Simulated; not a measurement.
# I(V) of Fe(100) / 3 layers LiH / Fe(100), part 2 of 3

How does Fe(100) / 3 layers LiH / Fe(100) conduct as the bias rises, and where does the voltage fall?

unnamed code; plane-wave DFT, PBE+D3(BJ), PAW files, collinear spin; relaxation of a short slab with its lowest layers held; PAW set soft_1 (the session's first sound run).

So far. Step 2 (Relaxing the junction's middle): The largest force component on a free atom ends at 0.023 eV/Å, under the tolerance of 0.03, after 35 steps.

**3. Under bias**

Bulk layers are now laid under and over the relaxed middle, so that the leads repeat exactly. The density is solved on a 7×7 mesh with one point along the slab's normal, since vacuum closes the cell; the transmission takes a finer 18×18 mesh, because tunnelling weighs small parts of the zone. The current is taken at 300 K, and the energy step of 0.036 eV resolves that Fermi function; the density is filled with the wider smearing of 0.1 eV, which the coarser mesh needs. The outer part of each lead acts as a reservoir.

,

This step: plane-wave DFT, PBE, PAW files, collinear spin; density and current solved under bias between two reservoirs (Landauer), middle relaxed in a short slab, bulk layers laid on; PAW set soft_1.

System of this step: Fe(100) / 3 layers LiH / Fe(100). The cell holds 37 atoms: 31 Fe, 3 H and 3 Li. Its edges and angles: a = 2.866 Å, b = 2.866 Å, c = 62.131 Å, α = 90.0°, β = 90.0°, γ = 90.0°. It derives from LiH and Fe. Regions: left lead, 16 atoms (16 Fe); barrier, 6 atoms (3 H and 3 Li); right lead, 15 atoms (15 Fe). Vacuum lies along c.

Contents of input.yaml:

```yaml
crystal:
  lattice:
    - [2.8665, 0.0, 0.0]
    - [0.0, 2.8665, 0.0]
    - [0.0, 0.0, 62.1308232365]
  atoms:
    - { symbol: Fe, position: [0.5, 0.5, 0.1126654957], spin: 3.0 }
    - { symbol: Fe, position: [0.0, 0.0, 0.135733756], spin: 3.0 }
    - { symbol: Fe, position: [0.5, 0.5, 0.1588020162], spin: 3.0 }
    - { symbol: Fe, position: [0.0, 0.0, 0.1818702765], spin: 3.0 }
    - { symbol: Fe, position: [0.5, 0.5, 0.2049385367], spin: 3.0 }
    - { symbol: Fe, position: [0.0, 0.0, 0.228006797], spin: 3.0 }
    - { symbol: Fe, position: [0.5, 0.5, 0.2510750572], spin: 3.0 }
    - { symbol: Fe, position: [0.0, 0.0, 0.2741433175], spin: 3.0 }
    - { symbol: Fe, position: [0.5, 0.5, 0.2972115777], spin: 3.0 }
    - { symbol: Fe, position: [0.0, 0.0, 0.320279838], spin: 3.0 }
    - { symbol: Fe, position: [0.5, 0.5, 0.3433480982], spin: 3.0 }
    - { symbol: Fe, position: [0.0, 0.0, 0.3664163585], spin: 3.0 }
    - { symbol: Fe, position: [0.5, 0.5, 0.3894846187], spin: 3.0 }
    - { symbol: Fe, position: [0.0, 0.0, 0.412552879], spin: 3.0 }
    - { symbol: Fe, position: [0.5, 0.5, 0.4366766095], spin: 3.0 }
    - { symbol: Fe, position: [0.0, 0.0, 0.4556735428], spin: 3.0 }
    - { symbol: H, position: [0.0, 0.0, 0.4817410929] }
    - { symbol: Li, position: [0.5, 0.5, 0.481331166] }
    - { symbol: H, position: [0.5, 0.5, 0.5120428579] }
    - { symbol: Li, position: [0.0, 0.0, 0.5120406194] }
    - { symbol: H, position: [0.0, 0.0, 0.5423386471] }
    - { symbol: Li, position: [0.5, 0.5, 0.5427609643] }
    - { symbol: Fe, position: [0.0, 0.0, 0.56840238], spin: 3.0 }
    - { symbol: Fe, position: [0.5, 0.5, 0.587447121], spin: 3.0 }
    - { symbol: Fe, position: [0.0, 0.0, 0.6105153813], spin: 3.0 }
    - { symbol: Fe, position: [0.5, 0.5, 0.6335836415], spin: 3.0 }
    - { symbol: Fe, position: [0.0, 0.0, 0.6566519018], spin: 3.0 }
    - { symbol: Fe, position: [0.5, 0.5, 0.679720162], spin: 3.0 }
    - { symbol: Fe, position: [0.0, 0.0, 0.7027884223], spin: 3.0 }
    - { symbol: Fe, position: [0.5, 0.5, 0.7258566825], spin: 3.0 }
    - { symbol: Fe, position: [0.0, 0.0, 0.7489249428], spin: 3.0 }
    - { symbol: Fe, position: [0.5, 0.5, 0.771993203], spin: 3.0 }
    - { symbol: Fe, position: [0.0, 0.0, 0.7950614633], spin: 3.0 }
    - { symbol: Fe, position: [0.5, 0.5, 0.8181297235], spin: 3.0 }
    - { symbol: Fe, position: [0.0, 0.0, 0.8411979838], spin: 3.0 }
    - { symbol: Fe, position: [0.5, 0.5, 0.864266244], spin: 3.0 }
    - { symbol: Fe, position: [0.0, 0.0, 0.8873345043], spin: 3.0 }
magnetization:
  spin_polarized: true
kpoints:
  mp_grid: { grid: [7, 7, 1] }
hamiltonian:
  xc: pbe
  pseudopotentials: { kind: paw, paw: { folder: soft_1 } }
scf:
  occupations: { method: fermi_dirac, width: 0.1 }
  max_iter: 80
output:
  current_voltage:
    leads: [[5, 7], [30, 32]]
    bias: [0.25, 0.5, 1.0]
    kmesh: [18, 18]
    de: 0.036
    electrode_ends: [15, 22]
  write_potential: true
  write_density: true
  volumetric_format: npy
  elf: true
```

Command:

```
> dft run input.yaml --threads 4 --pin off --max-ram 15360MiB --backend cpu --events-out ev --progress --plain --runs-dir out
```

Numbers of over 12 decimals in the logs are rounded to 6 here.

The log of the run:

```text
[...]
Crystal: 37 atoms, lattice volume = 510.518 Å³
Basis set: ecut = 420 eV, 9971 PW (Γ)
Bands: 361, of which v1, the nominal top of the filled ones, is band 254 counted from 1 (253 counted from 0)
Symmetry: 8 space group operations
[...]
k-points: 10 of 49
[...]
Starting moments: Σ|m| = 93 μB on 31 of 37 sites
[...]
SCF iter   1: F=—  HF=-139558.228104 eV  |F-HF|=—  |Δ(HF+E_count)|=         —  Δρ=9.90e-2 (↑9.90e-2 ↓5.43e-2)  dr2=3.01e2  dr2_m=1.86e1  M=67.949 μB ∫|m|=69.336 μB  β_m=0.30  ethr=3.10e-3  ⟨swp⟩=6.7  Hψ=28895  notcnv=0  defer=463
[...]
SCF iter  19: F=-139555.535071 eV  HF=-139555.535071 eV  |F-HF|=3.15e-8  |Δ(HF+E_count)|=   4.22e-9  Δρ=9.67e-7 (↑9.67e-7 ↓7.25e-7)  dr2=3.12e-8  dr2_m=4.52e-10  M=67.785 μB ∫|m|=71.603 μB  ethr=1.57e-11  ⟨swp⟩=12.6  Hψ=36156  notcnv=0
SCF 1 converged in 19 iterations: F = -139555.535071 eV  dr2 = 3.12e-8
[...]
bias +0 V, iteration  1: dr2 2.79e-1 eV, mean Fermi level 12.1655 eV
bias +0 V, iteration  2: dr2 1.40e-1 eV, mean Fermi level 12.1684 eV
bias +0 V, iteration  3: dr2 3.50e-3 eV, mean Fermi level 12.1639 eV
bias +0 V, iteration  4: dr2 5.91e-4 eV, mean Fermi level 12.1689 eV
bias +0 V, iteration  5: dr2 7.97e-4 eV, mean Fermi level 12.1679 eV
bias +0 V, iteration  6: dr2 5.73e-4 eV, mean Fermi level 12.1684 eV
bias +0 V, iteration  7: dr2 3.89e-4 eV, mean Fermi level 12.1676 eV
bias +0 V, iteration  8: dr2 3.58e-5 eV, mean Fermi level 12.1688 eV
bias +0 V, iteration  9: dr2 1.67e-4 eV, mean Fermi level 12.1686 eV
bias +0 V, iteration 10: dr2 8.17e-5 eV, mean Fermi level 12.1685 eV
bias +0 V, iteration 11: dr2 7.65e-5 eV, mean Fermi level 12.1686 eV
bias +0 V, iteration 12: dr2 3.37e-6 eV, mean Fermi level 12.1686 eV
bias +0 V, iteration 13: dr2 2.29e-7 eV, mean Fermi level 12.1685 eV
bias +0 V, iteration 14: dr2 5.06e-7 eV, mean Fermi level 12.1686 eV
bias +0 V, iteration 15: dr2 3.87e-7 eV, mean Fermi level 12.1686 eV
bias +0 V, iteration 16: dr2 8.18e-8 eV, mean Fermi level 12.1686 eV
bias +0.25 V, iteration  1: dr2 3.19e2 eV, mean Fermi level 12.1737 eV
bias +0.25 V, iteration  2: dr2 7.91e1 eV, mean Fermi level 12.1653 eV
bias +0.25 V, iteration  3: dr2 2.01e-1 eV, mean Fermi level 12.1638 eV
bias +0.25 V, iteration  4: dr2 4.75e-1 eV, mean Fermi level 12.1682 eV
bias +0.25 V, iteration  5: dr2 1.86e-1 eV, mean Fermi level 12.1587 eV
bias +0.25 V, iteration  6: dr2 5.50e-2 eV, mean Fermi level 12.1684 eV
bias +0.25 V, iteration  7: dr2 8.17e-2 eV, mean Fermi level 12.1640 eV
bias +0.25 V, iteration  8: dr2 2.02e-2 eV, mean Fermi level 12.1668 eV
bias +0.25 V, iteration  9: dr2 1.16e-3 eV, mean Fermi level 12.1648 eV
bias +0.25 V, iteration 10: dr2 6.05e-3 eV, mean Fermi level 12.1661 eV
bias +0.25 V, iteration 11: dr2 2.57e-3 eV, mean Fermi level 12.1658 eV
bias +0.25 V, iteration 12: dr2 7.48e-4 eV, mean Fermi level 12.1660 eV
bias +0.25 V, iteration 13: dr2 4.68e-4 eV, mean Fermi level 12.1656 eV
bias +0.25 V, iteration 14: dr2 2.32e-4 eV, mean Fermi level 12.1658 eV
bias +0.25 V, iteration 15: dr2 3.16e-4 eV, mean Fermi level 12.1654 eV
bias +0.25 V, iteration 16: dr2 3.87e-4 eV, mean Fermi level 12.1654 eV
bias +0.25 V, iteration 17: dr2 6.86e-5 eV, mean Fermi level 12.1658 eV
bias +0.25 V, iteration 18: dr2 1.04e-5 eV, mean Fermi level 12.1656 eV
bias +0.25 V, iteration 19: dr2 5.35e-6 eV, mean Fermi level 12.1657 eV
bias +0.25 V, iteration 20: dr2 2.37e-6 eV, mean Fermi level 12.1657 eV
bias +0.25 V, iteration 21: dr2 6.81e-6 eV, mean Fermi level 12.1657 eV
bias +0.25 V, iteration 22: dr2 1.06e-6 eV, mean Fermi level 12.1657 eV
bias +0.25 V, iteration 23: dr2 9.07e-8 eV, mean Fermi level 12.1657 eV
bias +0.5 V, iteration  1: dr2 1.54e-3 eV, mean Fermi level 12.1628 eV
[...]
bias +1 V, iteration  3: dr2 1.40e-3 eV, mean Fermi level 12.1556 eV
bias +1 V, iteration  4: dr2 2.64e-4 eV, mean Fermi level 12.1553 eV
bias +1 V, iteration  5: dr2 2.64e-4 eV, mean Fermi level 12.1554 eV
bias +1 V, iteration  6: dr2 3.55e-5 eV, mean Fermi level 12.1552 eV
bias +1 V, iteration  7: dr2 4.77e-5 eV, mean Fermi level 12.1553 eV
bias +1 V, iteration  8: dr2 2.56e-5 eV, mean Fermi level 12.1553 eV
bias +1 V, iteration  9: dr2 8.55e-6 eV, mean Fermi level 12.1553 eV
bias +1 V, iteration 10: dr2 4.76e-6 eV, mean Fermi level 12.1552 eV
bias +1 V, iteration 11: dr2 1.68e-6 eV, mean Fermi level 12.1553 eV
bias +1 V, iteration 12: dr2 8.88e-7 eV, mean Fermi level 12.1553 eV
bias +1 V, iteration 13: dr2 3.94e-7 eV, mean Fermi level 12.1553 eV
bias +1 V, iteration 14: dr2 5.61e-8 eV, mean Fermi level 12.1553 eV
transmission: 429 of 4290 steps passed
transmission: 858 of 4290 steps passed
[...]
transmission: 4510 of 4510 steps passed
[...]
SCF converged after 19 iterations
Magnetization: 67.7855 μB (287.8927 up, 220.1073 down)
Absolute magnetization: 71.6423 μB (∫|ρ↑−ρ↓|, with the PAW one-centre terms)
[...]
Per-site moments (μB) at R_I (Å): [(2.983166, 1.024016), (2.415758, 1.024015), (2.412387, 1.024015), (2.294054, 1.024015), (2.295126, 1.024015), (2.276887, 1.024015), (2.275642, 1.024015), (2.273858, 1.024015), (2.273193, 1.024015), (2.280698, 1.024015), (2.263549, 1.024015), (2.303562, 1.024015), (2.323132, 1.024015), (2.412540, 1.024016), (2.049525, 0.967531), (0.435724, 0.668084), (-0.00627001, 0.668084), (-0.0056 [...]
Free energy (F): -139555.535071 eV
[...]
Internal energy: -139554.468660 eV  (E = F + TS)
E sigma→0 (E₀):  -139555.001865 eV
Entropy (-TS):   -1.066411 eV (-28.822 meV/atom)
Fermi energy:    12.161587 eV
[...]
--- Band table (eV; the first three rows and the last of 20) ---
  k-point 0 ↑: bands = [... 250 lower, 11.0589, 11.0704, 11.1088, 11.1173, 11.1235, 11.1236, 11.1513, 11.1601, ... 103 higher]
  k-point 1 ↑: bands = [... 250 lower, 11.0038, 11.0200, 11.0724, 11.1087, 11.1119, 11.1127, 11.1133, 11.1278, ... 103 higher]
  k-point 2 ↑: bands = [... 250 lower, 11.0129, 11.0139, 11.0249, 11.0264, 11.0357, 11.0592, 11.0600, 11.1169, ... 103 higher]
  k-point 9 ↓: bands = [... 250 lower, 13.9672, 13.9825, 13.9854, 14.0070, 14.0755, 14.0814, 14.0856, 14.0861, ... 103 higher]
--- Current–voltage curve ---
  leads      : [5, 7] from 7.00 to 25.63 and [30, 32] from 36.50 to 55.13 Å, reservoirs outside 18.86 and 43.27
  electrodes : end at 28.31 and 35.32 Å
  density    : 383 bands, filled at a thermal energy of 1.000e-1 eV; current at 300 K
  bias (V)   current (A)   every other point   every other energy   edges, levels   drop (V)   electrons moved   misfit (meV)   iterations
        +0      0.0000e0            0.0000e0             0.0000e0        0.0000e0     +0.000            0.00e0           44.1   16
     +0.25     2.6924e-7           3.6135e-7            2.6876e-7       1.3296e-8     +0.248           3.22e-3           44.3   23
      +0.5     5.2942e-7           5.7626e-7            5.3675e-7       5.7822e-8     +0.498           6.54e-3           44.5   14
        +1     1.1391e-6           1.1787e-6            1.1374e-6       4.3573e-8     +0.994           1.31e-2           45.0   14
  At 0 V the conductance is 1.2693e-6 S, 1.5448e13 S/m².
```

Elapsed: 68 min, on 4 threads of Arm Neoverse V2, shared host; peak memory 6.9 GiB; 4.1 h of CPU time.

This step gave:

- free energy: -139555.5351 eV
- energy at zero smearing: -139555.0019 eV
- Fermi energy: 12.16 eV
- magnetization: 67.79 μB
- absolute magnetization: 71.64 μB
- conductance at 0 V: 1.54e13 S/m²
- conductance at 0 V per cell: 0.01638 G₀
- current at 0.25 V: 2.69e-7 A
- voltage drop at 0.25 V: 0.2476 V
- current at 0.5 V: 5.29e-7 A
- voltage drop at 0.5 V: 0.4975 V
- current at 1 V: 1.14e-6 A
- voltage drop at 1 V: 0.9944 V
- cell area: 8.217 Å²
- I/V at the lowest positive bias, per cell: 0.01390 G₀

Cell area 8.217 Å². The current through one cell by bias:

| bias (V) | I (μA) | current ampere up (μA) | current_ampere down (μA) |
| --- | --- | --- | --- |
| 0.000 | 0 | 0 | 0 |
| 0.250 | 0.269 | 0.143 | 0.126 |
| 0.500 | 0.529 | 0.405 | 0.124 |
| 1.000 | 1.14 | 1.05 | 0.0847 |

Curves for up to five of the biases; the window between the two Fermi levels is ±V/2. Table of transmission per spin, zone mean, spin up by energy, zero at the mean Fermi level; read off at these points:

| energy (eV) | 0 V | 0.25 V | 0.5 V | 1 V |
| --- | --- | --- | --- | --- |
| -0.792 | - | - | - | 0.00426 |
| -0.684 | - | - | - | 0.00663 |
| -0.576 | - | - | - | 0.00337 |
| -0.468 | - | - | 0.00732 | 0.00602 |
| -0.324 | - | 0.00821 | 0.00998 | 0.00787 |
| -0.216 | 0.0111 | 0.00894 | 0.00966 | 0.0105 |
| -0.108 | 0.0125 | 0.0114 | 0.0107 | 0.0279 |
| 0.000 | 0.0153 | 0.0140 | 0.0115 | 0.0555 |
| 0.108 | 0.0206 | 0.0179 | 0.0151 | 0.0335 |
| 0.216 | 0.0247 | 0.0220 | 0.0526 | 0.0277 |
| 0.324 | - | 0.0704 | 0.0485 | 0.0336 |
| 0.468 | - | - | 0.0526 | 0.0451 |
| 0.576 | - | - | - | 0.0582 |
| 0.684 | - | - | - | 0.0692 |
| 0.792 | - | - | - | 0.0804 |

Curves for up to five of the biases; the window between the two Fermi levels is ±V/2. The transmission per spin, zone mean, spin down by energy, zero at the mean Fermi level; read off at these points:

| energy (eV) | 0 V | 0.25 V | 0.5 V | 1 V |
| --- | --- | --- | --- | --- |
| -0.792 | - | - | - | 0.00117 |
| -0.720 | - | - | - | 0.00239 |
| -0.648 | - | - | - | 0.00234 |
| -0.612 | - | - | - | 0.00184 |
| -0.540 | - | - | 0.00384 | 0.00139 |
| -0.468 | - | - | 0.00624 | 0.00195 |
| -0.396 | - | 0.00810 | 0.00415 | 0.00288 |
| -0.360 | - | 0.0107 | 0.00376 | 0.00422 |
| -0.288 | 0.0185 | 0.00826 | 0.00321 | 0.00380 |
| -0.216 | 0.0298 | 0.00678 | 0.00491 | 0.00436 |
| -0.180 | 0.0331 | 0.00620 | 0.00633 | 0.00388 |
| -0.144 | 0.0162 | 0.00634 | 0.00847 | 0.00151 |
| -0.108 | 0.0127 | 0.00809 | 0.0124 | 0.00135 |
| -0.036 | 0.0115 | 0.0135 | 0.00879 | 0.00200 |
| 0.000 | 0.0187 | 0.0175 | 0.00706 | 0.00257 |
| 0.036 | 0.0187 | 0.0111 | 0.00772 | 0.00533 |
| 0.108 | 0.0278 | 0.0156 | 0.00228 | 8.8e-4 |
| 0.144 | 0.0278 | 0.0125 | 0.00279 | 9.2e-4 |
| 0.216 | 0.0287 | 0.0138 | 0.00417 | 8.8e-4 |
| 0.288 | 0.0243 | 0.00480 | 5.0e-4 | 8.4e-4 |
| 0.360 | - | 0.00610 | 7.1e-4 | 0.00105 |
| 0.396 | - | 0.00542 | 6.5e-4 | 0.00136 |
| 0.468 | - | - | 0.00105 | 0.00228 |
| 0.540 | - | - | 0.00146 | 0.00495 |
| 0.612 | - | - | - | 0.00915 |
| 0.648 | - | - | - | 0.0107 |
| 0.720 | - | - | - | 0.0236 |
| 0.792 | - | - | - | 0.0207 |

Table of open channels of the leads at 0 V, zone mean by energy, zero at the Fermi level:

| energy (eV) | channels left up | channels_left down | channels right up | channels_right down |
| --- | --- | --- | --- | --- |
| -0.288 | 2.19 | 1.19 | 2.17 | 1.18 |
| -0.252 | 2.20 | 1.13 | 2.10 | 1.12 |
| -0.216 | 2.17 | 1.10 | 2.17 | 1.10 |
| -0.180 | 2.20 | 1.03 | 2.15 | 1.03 |
| -0.144 | 2.18 | 1.03 | 2.18 | 1.03 |
| -0.108 | 2.10 | 0.994 | 2.10 | 0.994 |
| -0.072 | 2.07 | 0.969 | 2.07 | 0.969 |
| -0.036 | 2.04 | 0.858 | 2.06 | 0.858 |
| 0.000 | 1.93 | 0.883 | 1.88 | 0.883 |
| 0.036 | 1.91 | 0.870 | 1.86 | 0.870 |
| 0.072 | 1.76 | 0.815 | 1.76 | 0.815 |
| 0.108 | 1.54 | 0.796 | 1.54 | 0.796 |
| 0.144 | 1.44 | 0.846 | 1.44 | 0.846 |
| 0.180 | 1.23 | 0.883 | 1.24 | 0.883 |
| 0.216 | 1.21 | 0.907 | 1.21 | 0.907 |
| 0.252 | 1.16 | 0.858 | 1.13 | 0.858 |
| 0.288 | 1.10 | 0.895 | 1.10 | 0.895 |

The Hartree potential energy less that at 0 V, planar mean by z:

| z (Å) | 0.25 V (eV) | 0.5 V (eV) | 1 V (eV) |
| --- | --- | --- | --- |
| 0.0 | -0.00271 | -0.00537 | -0.0109 |
| 2.5 | 0.0570 | 0.114 | 0.227 |
| 5.0 | 0.112 | 0.224 | 0.448 |
| 7.5 | 0.122 | 0.244 | 0.487 |
| 10.0 | 0.122 | 0.244 | 0.487 |
| 12.5 | 0.122 | 0.243 | 0.486 |
| 15.0 | 0.121 | 0.243 | 0.484 |
| 17.5 | 0.120 | 0.242 | 0.482 |
| 20.0 | 0.120 | 0.242 | 0.483 |
| 22.5 | 0.121 | 0.243 | 0.484 |
| 25.0 | 0.121 | 0.243 | 0.485 |
| 27.5 | 0.121 | 0.241 | 0.482 |
| 30.0 | 0.0911 | 0.186 | 0.378 |
| 32.5 | -0.0337 | -0.0648 | -0.114 |
| 35.0 | -0.123 | -0.249 | -0.501 |
| 37.5 | -0.126 | -0.254 | -0.511 |
| 40.0 | -0.127 | -0.255 | -0.511 |
| 42.5 | -0.127 | -0.255 | -0.512 |
| 45.0 | -0.127 | -0.255 | -0.511 |
| 47.5 | -0.127 | -0.255 | -0.511 |
| 50.0 | -0.128 | -0.256 | -0.512 |
| 52.5 | -0.128 | -0.256 | -0.513 |
| 55.0 | -0.128 | -0.256 | -0.514 |
| 57.5 | -0.112 | -0.223 | -0.444 |
| 60.0 | -0.0536 | -0.107 | -0.214 |

Spin density in the ca plane at fractional y = 0.000, with atoms of Fe and H and Li within 0.2 Å of it.

Ten even steps from '0' (0.0 e/Å³) to '9' (4.2 e/Å³), each cell a mean:
```
02661000027610000110000000000000000002100002
00110000001100000000000000000000000000000000
00000000000000000000000000000000000000000000
00000000000000000000000000000000000000000000
00000000000000000000000000000000000000000000
00000000000000000000000000000000000000000000
01331000014300000110000000000000000001000001
03883000039820000120000000000000000002100003
```
Columns run along c (16.0 Å, from fractional 0.35 to 0.61 of the cell), rows up along a (2.9 Å). Atoms in or near the plane, at fractional coordinates: Fe at (0.37, 0.00), Fe at (0.41, 0.00), Fe at (0.46, 0.00), H at (0.48, 0.00), Li at (0.51, 0.00), H at (0.54, 0.00), Fe at (0.57, 0.00).

Valence density in the ca plane at fractional y = 0.000, with atoms of Fe and H and Li within 0.2 Å of it. It is the smooth field of the valence electrons, not physical close to the nuclei.

Ten steps, logarithmic in the rise over the least value, from '0' (0 e/Å³) to '9' (27 e/Å³), each cell a mean:
```
11158962111588621147973232101552012323798511
11125531111355311124542111000110001111355211
11111111111111111111211000000000000000121111
11111111111111111111110000000000000000011111
11111111111111111111110000000000000000111111
11123321111233211113321110000000000111233211
11147752111477521136762122100341001222577411
11269973112699721148984233102673013423799511
```
Columns run along c (16.0 Å, from fractional 0.34 to 0.60 of the cell), rows up along a (2.9 Å). Atoms in or near the plane, at fractional coordinates: Fe at (0.37, 0.00), Fe at (0.41, 0.00), Fe at (0.46, 0.00), H at (0.48, 0.00), Li at (0.51, 0.00), H at (0.54, 0.00), Fe at (0.57, 0.00).

ELF of down spins in the ca plane at fractional y = 0.000, with atoms of Fe and H and Li within 0.2 Å of it. It is the smooth field of the valence electrons, not physical close to the nuclei.

Values in units of 1e-1, 5 rows by 16 columns, each cell a mean:
```
3.5 4.3 3.2 3.4 5.0 2.9 3.0 5.2 5.2 8.7 2.8 2.5 9.3 4.5 5.2 3.0
4.9 2.2 3.0 4.9 1.9 3.1 4.0 1.9 3.5 4.1 0.6 0.7 4.5 3.1 1.9 4.3
4.8 4.3 4.6 4.9 4.1 4.4 4.6 4.0 3.3 1.6 1.1 1.0 1.8 3.5 4.1 4.6
4.7 2.0 2.4 4.6 1.9 2.6 3.6 1.9 4.0 6.1 0.6 0.7 6.7 3.4 2.0 3.9
2.9 5.4 3.8 2.9 6.4 3.2 2.8 6.9 5.5 9.1 4.2 3.8 9.6 4.9 6.9 2.7
```
Columns run along c (16.0 Å, from fractional 0.34 to 0.60 of the cell), rows up along a (2.9 Å). Atoms in or near the plane, at fractional coordinates: Fe at (0.37, 0.00), Fe at (0.41, 0.00), Fe at (0.46, 0.00), H at (0.48, 0.00), Li at (0.51, 0.00), H at (0.54, 0.00), Fe at (0.57, 0.00).

The biased cycles converged, and the potential of a lead differs from one period to the next by at most 45 meV, within some hundredths of an eV as wanted.

By hand: at 1 V the transmission averages 0.0146 per spin between −V/2 and V/2, so I ≈ G0 T V = 7.748×10⁻⁵ S × 0.0146 × 1 V = 1.1e-6 A, against 1.1e-6 A from the program's sum.

**4. Differences of the sweep**

f

This step: plane-wave DFT, PBE, PAW files, collinear spin; density and current solved under bias between two reservoirs (Landauer), differences of the sweep; PAW set soft_1.

dI/dV by differences against bias:

| bias (V) | dI/dV by differences (G0 a cell) |
| --- | --- |
| 0.125 | 0.0139 |
| 0.375 | 0.0134 |
| 0.750 | 0.0157 |

(Part 2 of 3 ends here.)

[Logs are printed without paths, hosts, clocks, repeated set-up lines and the standing remarks that a program may print on its own settings, such as how far it seeks lower states.]

[Hosts, paths, dates, database ids (printed as entryN), source tags and the programs' standing remarks are cut or masked in the printed files.]
